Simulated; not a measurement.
# NbGe2As4 monolayer in a perpendicular field, part 2 of 4

What dipole does a perpendicular field induce in the NbGe2As4 monolayer? A positive field points along +c.

Plane-wave DFT, PBEsol-D3(BJ), built-in PAW.

So far. Step 2 (Relaxing the slab): The lattice constant a goes from 3.730 to 3.652 Å.

### 3. Atoms held, field 0, start network

A sawtooth potential applies the field, turning back in the middle of the vacuum. With the dipole correction the typed value is the field outside the slab. The induced dipole is small, so the SCF threshold is tight.

The cell differs from the one that the last finished run ended in (c 49.841 → 28.129 Å).

File input.yaml:

```yaml
crystal:
  lattice:
    - [3.6524756505, 0.0, 0.0]
    - [-1.8262378253, 3.1631367, 0.0]
    - [0.0, 0.0, 28.1290833862]
  atoms:
    - { symbol: As, position: [0.0, 0.0, 0.3199535469] }
    - { symbol: Ge, position: [0.3333333333, 0.6666666667, 0.3612014354] }
    - { symbol: As, position: [0.3333333333, 0.6666666667, 0.4466272092] }
    - { symbol: Nb, position: [0.0, 0.0, 0.5] }
    - { symbol: As, position: [0.3333333333, 0.6666666667, 0.5533727908] }
    - { symbol: Ge, position: [0.3333333333, 0.6666666667, 0.6387985646] }
    - { symbol: As, position: [0.0, 0.0, 0.6800464531] }
kpoints:
  mp_grid: { grid: [12, 12, 1] }
  band_path:
    path: [[0, 0, 0], [0.5, 0, 0], [0.33333333, 0.33333333, 0], [0, 0, 0]]
    npoints: 16
hamiltonian:
  xc: pbesol
  dispersion: d3bj
scf:
  occupations: { method: fermi_dirac, width: 0.02585 }
  convergence: { dr2_threshold: 1.0e-10 }
efield:
  axis: 3
  dipole_correction: true
  ramp_position: 0.97
  ramp_width: 0.06
  amplitude: 0
output:
  dos: { projected: true, e_range: [-6, 5] }
  bader: true
  write_potential: true
  write_density: true
  volumetric_format: npy
  elf: true
```

On the command line:

```console
$ dft run input.yaml --threads 4 --pin off --max-ram 12288MiB --backend cpu --events-out ev --progress --plain --runs-dir out
```

Numbers of over 12 decimals in the logs are rounded to 6 here.

Output:

```text
[...]
Crystal: 7 atoms, lattice volume = 324.983 Å³
Basis set: ecut = 420 eV, 6251 PW (Γ)
Bands: 61, of which v1, the nominal top of the filled ones, is band 51 counted from 1 (50 counted from 0)
Symmetry: 6 space group operations
k-points: 19 of 144 (time reversal used)
[...]
SCF iter   1: F=—  HF=-32257.404216 eV  |F-HF|=—  |Δ(HF+E_count)|=         —  Δρ=3.49e-3  dr2=1.30e-1  ethr=1.77e-3  p=0.000 e·Å  D=2.64e-13 V/Å  ΔV_dip=-0.00 eV  dr2_dipole=5.39e-9  V_vac-E_F(+/−)=5.31/5.31 eV  ⟨swp⟩=7.5  Hψ=4567  notcnv=0  defer=1
efield: sawtooth ramp at fractional position 0.9700 (set: `efield.ramp_position`, or a place that a band, a saddle search or an elastic batch's reference lends), width 0.0600; the density the first Hamiltonian is built on has a dipole p = 0.000 e·Å; the dipole correction subtracts the counter field D = 2.64e-13 V/Å, which shifts the + side's vacuum level by -0.00 eV against the − side's; the planar-averaged density in the ramp window peaks in size at 2.5e-5 e/Å³
[...]
SCF iter   2: F=—  HF=-32257.405167 eV  |F-HF|=—  |Δ(HF+E_count)|=   9.51e-4  Δρ=1.85e-3  dr2=7.59e-2  ethr=1.28e-4  p=0.000 e·Å  D=3.67e-5 V/Å  ΔV_dip=-0.00 eV  dr2_dipole=7.19e-7  V_vac-E_F(+/−)=4.90/4.90 eV  ⟨swp⟩=4.0  Hψ=2515  notcnv=0  defer=67
[...]
SCF iter  11: F=-32257.394774 eV  HF=-32257.394774 eV  |F-HF|=5.09e-11  |Δ(HF+E_count)|=  2.11e-10  Δρ=9.55e-8  dr2=2.46e-11  ethr=1.00e-12  p=-0.000 e·Å  D=-4.38e-8 V/Å  ΔV_dip=0.00 eV  dr2_dipole=1.17e-13  V_vac-E_F(+/−)=5.08/5.08 eV  ⟨swp⟩=9.9  Hψ=3348  notcnv=0
SCF 1 converged in 11 iterations: F = -32257.394774 eV  dr2 = 2.46e-11
[...]
NSCF: frozen V_eff on 49 k-points
efield: sawtooth ramp at fractional position 0.9700 (kept from the solve that this one continues, or follows in the run), width 0.0600; the density the first Hamiltonian is built on has a dipole p = -0.000 e·Å; the dipole correction subtracts the counter field D = -4.38e-8 V/Å, which shifts the + side's vacuum level by +0.00 eV against the − side's; the planar-averaged density in the ramp window peaks in size at 9.4e-6 e/Å³
WARN: The output density's exchange-correlation potential varies sharply where the density is thin. Do not read a vacuum level from v_tot or v_xc, or from such a field of the output density. On a cell that repeats whose density bears no net charge and no dipole along the vacuum's axis use v_es (v_loc + v_h of the components); under efield.dipole_correction with no amplitude use v_es + v_field, which holds any externa [...]
SCF converged after 11 iterations
Free energy (F): -32257.394774 eV
[...]
Internal energy: -32257.389860 eV  (E = F + TS)
E sigma→0 (E₀):  -32257.392317 eV
Entropy (-TS):   -0.004914 eV (-0.702 meV/atom)
Fermi energy:    1.867597 eV
Dipole field:    D = 0.000000 V/Å  (p = 0.000001 e·Å, saw-weighted, corrected)
Work function:   Φ+ = 5.0836 eV   Φ− = 5.0836 eV
Levels:          The Fermi level and band energies are counted from a zero that moves with the ramp; work functions are not
[...]
--- Band table (eV; the first three rows and the last of 19) ---
  k-point 0: bands = [... 47 lower, 1.7418, 1.8556, 1.8556, 2.2588, 4.0320, 4.1457, 5.0585, 5.0585, ... 6 higher]
  k-point 1: bands = [... 47 lower, 1.5265, 1.5435, 1.6796, 2.2964, 4.5185, 4.5232, 4.9897, 5.1336, ... 6 higher]
  k-point 2: bands = [... 47 lower, 1.1230, 1.2926, 1.2980, 2.1534, 4.1567, 4.2010, 4.9707, 5.2393, ... 6 higher]
  k-point 18: bands = [... 47 lower, -0.4328, 0.4618, 1.2297, 2.5348, 3.0950, 3.3665, 4.0722, 4.2006, ... 6 higher]
--- Bader charges: 7 sites ---
  site symbol  charge [e]  shift [e]
     0     As     -0.2854     0.0007
     1     Ge      0.4058     0.0008
     2     As     -0.7111     0.0000
     3     Nb      1.1812     0.0004
     4     As     -0.7111     0.0000
     5     Ge      0.4059     0.0008
     6     As     -0.2854     0.0007
  estimated error of the sums over rays = 9.7e-4 e
```

It took 28 s on 4 threads of AMD EPYC 9R14 (Zen 4), shared host; peak memory 1.2 GiB; 1.8 min of CPU time.

Reading the cycles: dr2 is the Hartree energy of the density residual (eV), the measure of convergence; HF is the Harris–Foulkes estimate of the energy, which meets the free energy F at convergence.

This step gave:

| Item | Value |
| --- | --- |
| energy at zero smearing | -32257.3923 eV |
| work function, upper face | 5.084 eV |
| dipole along the normal | 5.70e-7 e·Å |

Running mean over a fixed 2.8 Å (it still follows the layers) of the planar mean; the ramp of the sawtooth is left out. Electron's electrostatic potential energy less the Fermi level against z:

```
z (Å)  electron's electrostatic potential energy less the Fermi level (eV)
    4                                                                 5.08
    5                                                                 5.08
    6                                                                 5.03
    7                                                                 4.14
    8                                                                 1.40
    9                                                                -3.01
   10                                                                -3.92
   11                                                                -2.57
   12                                                                -1.08
   13                                                                -5.49
   14                                                                -7.39
   15                                                                -6.03
   16                                                                -1.28
   17                                                                -2.23
   18                                                                -3.72
   19                                                                -3.47
   20                                                                0.869
   21                                                                 3.83
   22                                                                 5.00
   23                                                                 5.08
   24                                                                 5.08
   25                                                                 5.08
```

The density of states has structure finer than the step of the table below, so its rows give means over 0.2 eV, whole bins alone (the curve runs from -6 to 1.99 eV). Peaks (eV: height): -4.59: 7.85, -4.40: 8.72, -1.89: 9.29, -1.75: 8.00, -1.42: 8.33, -1.26: 10.5, -1.07: 7.97.

The density of states by energy, zero at the Fermi level; means over each step:

```
energy (eV)  density of states (states/eV a cell)
       -5.8                                 0.737
       -5.6                                 0.996
       -5.4                                     0
       -5.2                                     0
       -5.0                                     0
       -4.8                                     0
       -4.6                                  2.84
       -4.4                                  4.98
       -4.2                                  2.25
       -4.0                                  4.61
       -3.8                                  4.08
       -3.6                                  2.74
       -3.4                                  3.46
       -3.2                                  4.26
       -3.0                                  2.75
       -2.8                                  3.86
       -2.6                                  3.57
       -2.4                                  4.97
       -2.2                                  5.80
       -2.0                                  6.25
       -1.8                                  6.66
       -1.6                                  4.47
       -1.4                                  5.75
       -1.2                                  6.62
       -1.0                                  6.83
       -0.8                                  5.52
       -0.6                                  2.95
       -0.4                                  1.40
       -0.2                                  3.57
        0.0                                  3.09
        0.2                                  1.83
        0.4                                  1.69
        0.6                                 0.221
        0.8                                     0
        1.0                                     0
        1.2                                 0.962
        1.4                                  2.39
        1.6                                  2.18
        1.8                                  2.10
```

Projected DOS per atom over height of the atomic layer and energy from the Fermi level. Layers: As Ge As Nb As Ge As from below.

Ten even steps from '_' (0.00 states/eV) to '@' (2.06 states/eV), each cell a mean:
```
....__--__....
....__--__....
______________
______________
______==______
____..@@..____
..__..--..__..
::..==++==..::
==..**##**..==
==..==++==..==
**::--==--::**
++::------::++
::::::--::::::
::::::--::::::
::::------::::
....::::::....
::::==--==::::
::----::----::
______________
______________
______________
______________
```
Columns: height of the atomic layer (Å) from 9 to 19.1 (not evenly spaced); rows upwards: energy from the Fermi level (eV) from -5.96 to 1.96.

The electronic bands at the labelled points (eV, zero at the Fermi level):

```
  point  band 47  band 48  band 49  band 50  band 51  band 52  band 53  band 54
      Γ    -0.13    -0.13    -0.01    -0.01     0.39     2.16     2.28     3.19
halfway    -1.49    -0.98    -0.95    -0.94    -0.04     1.95     2.07     2.53
      M    -1.82    -1.61    -1.59    -0.63    -0.16     1.50     1.64     2.25
halfway    -1.98    -1.76    -1.33    -0.96     0.11     1.38     2.07     2.26
      K    -2.71    -2.30    -1.41    -0.64     0.67     1.23     1.50     2.20
halfway    -1.81    -1.28    -1.10    -0.81    -0.06     2.12     2.59     2.74
      Γ    -0.13    -0.13    -0.01    -0.01     0.39     2.16     2.28     3.19
```

ELF in the ca plane at fractional y = 0.667, with atoms of Ge and As within 0.2 Å of it. It is the smooth field of the valence electrons, not physical close to the nuclei.

Values, 6 rows by 16 columns, each cell a mean:
```
0.00 0.00 0.00 0.00 0.01 0.16 0.59 0.59 0.46 0.14 0.18 0.27 0.18 0.22 0.26 0.09
0.00 0.00 0.00 0.00 0.01 0.13 0.53 0.58 0.51 0.20 0.29 0.40 0.17 0.32 0.38 0.16
0.00 0.00 0.00 0.00 0.00 0.03 0.18 0.42 0.41 0.41 0.57 0.64 0.31 0.60 0.60 0.46
0.00 0.00 0.00 0.00 0.00 0.00 0.03 0.24 0.12 0.38 0.51 0.37 0.35 0.44 0.38 0.55
0.00 0.00 0.00 0.00 0.00 0.01 0.06 0.27 0.19 0.41 0.55 0.45 0.36 0.50 0.45 0.55
0.00 0.00 0.00 0.00 0.00 0.05 0.30 0.50 0.50 0.38 0.52 0.64 0.25 0.56 0.60 0.38
```
Columns run along c (16.0 Å, from fractional 0.06 to 0.62 of the cell), rows up along a (3.7 Å). Atoms in or near the plane, at fractional coordinates: Ge at (0.36, 0.33), As at (0.45, 0.33), As at (0.55, 0.33).

Valence density in the ca plane at fractional y = 0.667, with atoms of Ge and As within 0.2 Å of it. It is the smooth field of the valence electrons, not physical close to the nuclei.

Values in e/Å³, 6 rows by 16 columns, each cell a mean:
```
 0  0  0  0  0  0  0  0  0  0  0  0  0  0  0  0
 0  0  0  0  0  0  0  0  0  0  0  0  0  0  0  0
 0  0  0  0  0  0  0  0  1  0  1  1  0  1  1  0
 0  0  0  0  0  0  0  0 14  3  4 10  0  5 10  1
 0  0  0  0  0  0  0  0  7  2  3  6  0  3  6  1
 0  0  0  0  0  0  0  0  0  0  0  1  0  0  0  0
```
Columns run along c (16.0 Å, from fractional 0.06 to 0.62 of the cell), rows up along a (3.7 Å). Atoms in or near the plane, at fractional coordinates: Ge at (0.36, 0.33), As at (0.45, 0.33), As at (0.55, 0.33).

Electrostatic potential energy in the ca plane at fractional y = 0.667, with atoms of Ge and As within 0.2 Å of it. With pseudopotentials it is smooth inside the atoms' cores, unlike the true potential.

Values in eV, 6 rows by 16 columns, each cell a mean:
```
  7   7   7   7   7   7   5  -2   2   5   6   3  -6   1   5   5
  7   7   7   7   7   7   5  -1   1   4   5   2  -4   1   4   5
  7   7   7   7   7   7   6   2 -13  -5  -5  -8   0  -6  -8  -1
  7   7   7   7   7   7   6  -1 -24 -16  -6  -2  -1  -6  -3 -11
  7   7   7   7   7   7   6   0 -23 -14  -8  -6   0  -7  -6  -8
  7   7   7   7   7   7   6   2  -6  -1  -1  -4   0  -3  -4   2
```
Columns run along c (16.0 Å, from fractional 0.06 to 0.62 of the cell; values clipped at the 3rd and 97th percentile), rows up along a (3.7 Å). Atoms in or near the plane, at fractional coordinates: Ge at (0.36, 0.33), As at (0.45, 0.33), As at (0.55, 0.33).

The work function of the upper face is 5.08 eV.

### 4. Atoms held, field 0.1 V/Å

input.yaml, as its differences from that of step 3:

```diff
@@ -27,8 +27,6 @@
   dipole_correction: true
-  ramp_position: 0.97
-  ramp_width: 0.06
-  amplitude: 0
+  ramp_position: 0.9605
+  ramp_width: 0.0789
+  amplitude: 0.1
 output:
-  dos: { projected: true, e_range: [-6, 5] }
-  bader: true
   write_potential: true
@@ -36,2 +34 @@
   volumetric_format: npy
-  elf: true
```

Output:

```text
[...]
Crystal: 7 atoms, lattice volume = 324.983 Å³
Basis set: ecut = 420 eV, 6251 PW (Γ)
Bands: 61, of which v1, the nominal top of the filled ones, is band 51 counted from 1 (50 counted from 0)
Symmetry: 6 space group operations
k-points: 19 of 144 (time reversal used)
[...]
k-point 0: bands = [... 47 lower, 1.7404, 1.8562, 1.8562, 2.2586, 4.0290, 4.1475, 5.0581, 5.0581, ... 6 higher]
  k-point 1: bands = [... 47 lower, 1.5262, 1.5424, 1.6800, 2.2962, 4.5031, 4.5369, 4.9885, 5.1336, ... 6 higher]
  k-point 2: bands = [... 47 lower, 1.1222, 1.2928, 1.2977, 2.1532, 4.1515, 4.2050, 4.9698, 5.2390, ... 6 higher]
  k-point 18: bands = [... 47 lower, -0.4333, 0.4614, 1.2296, 2.5347, 3.0947, 3.3664, 4.0716, 4.2004, ... 6 higher]
[key lines of the parts left out:]
SCF converged after 13 iterations
Free energy (F): -32257.398734 eV
Fermi energy:    1.867537 eV
Dipole field:    D = 0.044098 V/Å  (p = 0.079198 e·Å, saw-weighted, corrected)
```

It took 14 s on 4 threads; peak memory 1.1 GiB.

The dipole is 0.0792 e·Å.

### 5. Single point, field -0.1 V/Å

input.yaml, as its differences from that of step 4:

```diff
@@ -29,3 +29,3 @@
   ramp_width: 0.0789
-  amplitude: 0.1
+  amplitude: -0.1
 output:
```

Output:

```text
[...]
Crystal: 7 atoms, lattice volume = 324.983 Å³
Basis set: ecut = 420 eV, 6251 PW (Γ)
Bands: 61, of which v1, the nominal top of the filled ones, is band 51 counted from 1 (50 counted from 0)
Symmetry: 6 space group operations
k-points: 19 of 144 (time reversal used)
[...]
k-point 0: bands = [... 47 lower, 1.7403, 1.8560, 1.8560, 2.2585, 4.0288, 4.1473, 5.0579, 5.0579, ... 6 higher]
  k-point 1: bands = [... 47 lower, 1.5261, 1.5422, 1.6798, 2.2961, 4.5029, 4.5368, 4.9883, 5.1335, ... 6 higher]
  k-point 2: bands = [... 47 lower, 1.1220, 1.2926, 1.2976, 2.1531, 4.1513, 4.2049, 4.9697, 5.2389, ... 6 higher]
  k-point 18: bands = [... 47 lower, -0.4334, 0.4612, 1.2295, 2.5345, 3.0945, 3.3662, 4.0714, 4.2002, ... 6 higher]
[key lines of the parts left out:]
SCF converged after 13 iterations
Free energy (F): -32257.398734 eV
Fermi energy:    1.867381 eV
Dipole field:    D = -0.044097 V/Å  (p = -0.079197 e·Å, saw-weighted, corrected)
```

Run time: 14 s. Hardware: 4 threads; peak memory 1.1 GiB.

The dipole is -0.0792 e·Å.

### 6. Atoms held, field 0.2 V/Å

input.yaml, as its differences from that of step 5:

```diff
@@ -29,3 +29,3 @@
   ramp_width: 0.0789
-  amplitude: -0.1
+  amplitude: 0.2
 output:
```

Output:

```text
[...]
Crystal: 7 atoms, lattice volume = 324.983 Å³
Basis set: ecut = 420 eV, 6251 PW (Γ)
Bands: 61, of which v1, the nominal top of the filled ones, is band 51 counted from 1 (50 counted from 0)
Symmetry: 6 space group operations
k-points: 19 of 144 (time reversal used)
[...]
k-point 0: bands = [... 47 lower, 1.7362, 1.8577, 1.8577, 2.2578, 4.0203, 4.1521, 5.0566, 5.0566, ... 6 higher]
  k-point 1: bands = [... 47 lower, 1.5253, 1.5388, 1.6809, 2.2955, 4.4833, 4.5511, 4.9846, 5.1335, ... 6 higher]
  k-point 2: bands = [... 47 lower, 1.1196, 1.2931, 1.2966, 2.1526, 4.1388, 4.2138, 4.9672, 5.2380, ... 6 higher]
  k-point 18: bands = [... 47 lower, -0.4348, 0.4599, 1.2293, 2.5340, 3.0934, 3.3659, 4.0697, 4.1995, ... 6 higher]
[key lines of the parts left out:]
SCF converged after 13 iterations
Free energy (F): -32257.410614 eV
Fermi energy:    1.867181 eV
Dipole field:    D = 0.088201 V/Å  (p = 0.158406 e·Å, saw-weighted, corrected)
```

Elapsed: 14 s, on 4 threads; peak memory 1.1 GiB; 56 s of CPU time.

The dipole is 0.158 e·Å.

### 7. Atoms held, field -0.2 V/Å

input.yaml, as its differences from that of step 6:

```diff
@@ -29,3 +29,3 @@
   ramp_width: 0.0789
-  amplitude: 0.2
+  amplitude: -0.2
 output:
```

Output:

```text
[...]
Crystal: 7 atoms, lattice volume = 324.983 Å³
Basis set: ecut = 420 eV, 6251 PW (Γ)
Bands: 61, of which v1, the nominal top of the filled ones, is band 51 counted from 1 (50 counted from 0)
Symmetry: 6 space group operations
k-points: 19 of 144 (time reversal used)
[...]
k-point 0: bands = [... 47 lower, 1.7359, 1.8574, 1.8574, 2.2575, 4.0200, 4.1517, 5.0562, 5.0562, ... 6 higher]
  k-point 1: bands = [... 47 lower, 1.5250, 1.5385, 1.6806, 2.2952, 4.4830, 4.5508, 4.9843, 5.1332, ... 6 higher]
  k-point 2: bands = [... 47 lower, 1.1193, 1.2928, 1.2963, 2.1523, 4.1385, 4.2135, 4.9669, 5.2377, ... 6 higher]
  k-point 18: bands = [... 47 lower, -0.4351, 0.4596, 1.2290, 2.5337, 3.0930, 3.3655, 4.0694, 4.1992, ... 6 higher]
[key lines of the parts left out:]
SCF converged after 13 iterations
Free energy (F): -32257.410614 eV
Fermi energy:    1.866866 eV
Dipole field:    D = -0.088201 V/Å  (p = -0.158407 e·Å, saw-weighted, corrected)
```

It took 14 s on 4 threads; peak memory 1.1 GiB.

The dipole is -0.158 e·Å.

### 8. Atoms held, field 0.35 V/Å

input.yaml, as its differences from that of step 7:

```diff
@@ -27,6 +27,8 @@
   dipole_correction: true
-  ramp_position: 0.9605
-  ramp_width: 0.0789
-  amplitude: -0.2
+  ramp_position: 0.9397
+  ramp_width: 0.1206
+  amplitude: 0.35
 output:
+  dos: { projected: true, e_range: [-6, 5] }
+  bader: true
   write_potential: true
@@ -34 +36,2 @@
   volumetric_format: npy
+  elf: true
```

Output:

```text
[...]
Crystal: 7 atoms, lattice volume = 324.983 Å³
Basis set: ecut = 420 eV, 6251 PW (Γ)
Bands: 61, of which v1, the nominal top of the filled ones, is band 51 counted from 1 (50 counted from 0)
Symmetry: 6 space group operations
k-points: 19 of 144 (time reversal used)
[...]
k-point 18: bands = [... 47 lower, -0.4395, 0.4556, 1.2280, 2.5318, 3.0894, 3.3640, 4.0640, 4.1967, ... 6 higher]
--- Bader charges: 7 sites ---
  site symbol  charge [e]  shift [e]
     0     As     -0.3104     0.0006
     1     Ge      0.4084     0.0008
     2     As     -0.7091     0.0000
     3     Nb      1.1808     0.0004
     4     As     -0.7126     0.0000
     5     Ge      0.4031     0.0008
     6     As     -0.2602     0.0007
  estimated error of the sums over rays = 8.7e-4 e
[key lines of the parts left out:]
SCF converged after 13 iterations
Free energy (F): -32257.443289 eV
Fermi energy:    1.865673 eV
Dipole field:    D = 0.154387 V/Å  (p = 0.277275 e·Å, saw-weighted, corrected)
```

Elapsed: 29 s, on 4 threads; peak memory 1.2 GiB; 1.9 min of CPU time.

The dipole is 0.277 e·Å.

(Part 2 of 4 ends here.)

[Logs are printed without paths, hosts, clocks, repeated set-up lines and the standing remarks that a program may print on its own settings, such as how far it seeks lower states.]

[Hosts, paths, dates, database ids (printed as entryN), source tags and the programs' standing remarks are cut or masked in the printed files.]

[Maps of the electrostatic potential energy from the program leave out the sawtooth potential of an applied field or a dipole correction, so their vacuum need not be flat; planar profiles and work functions include it.]

[The density of states shown here was stored with 400 of the rows of the run's finer table, so its peaks can read low, often by over a quarter, or be missed, and its means over a window can be off by a tenth or more.]
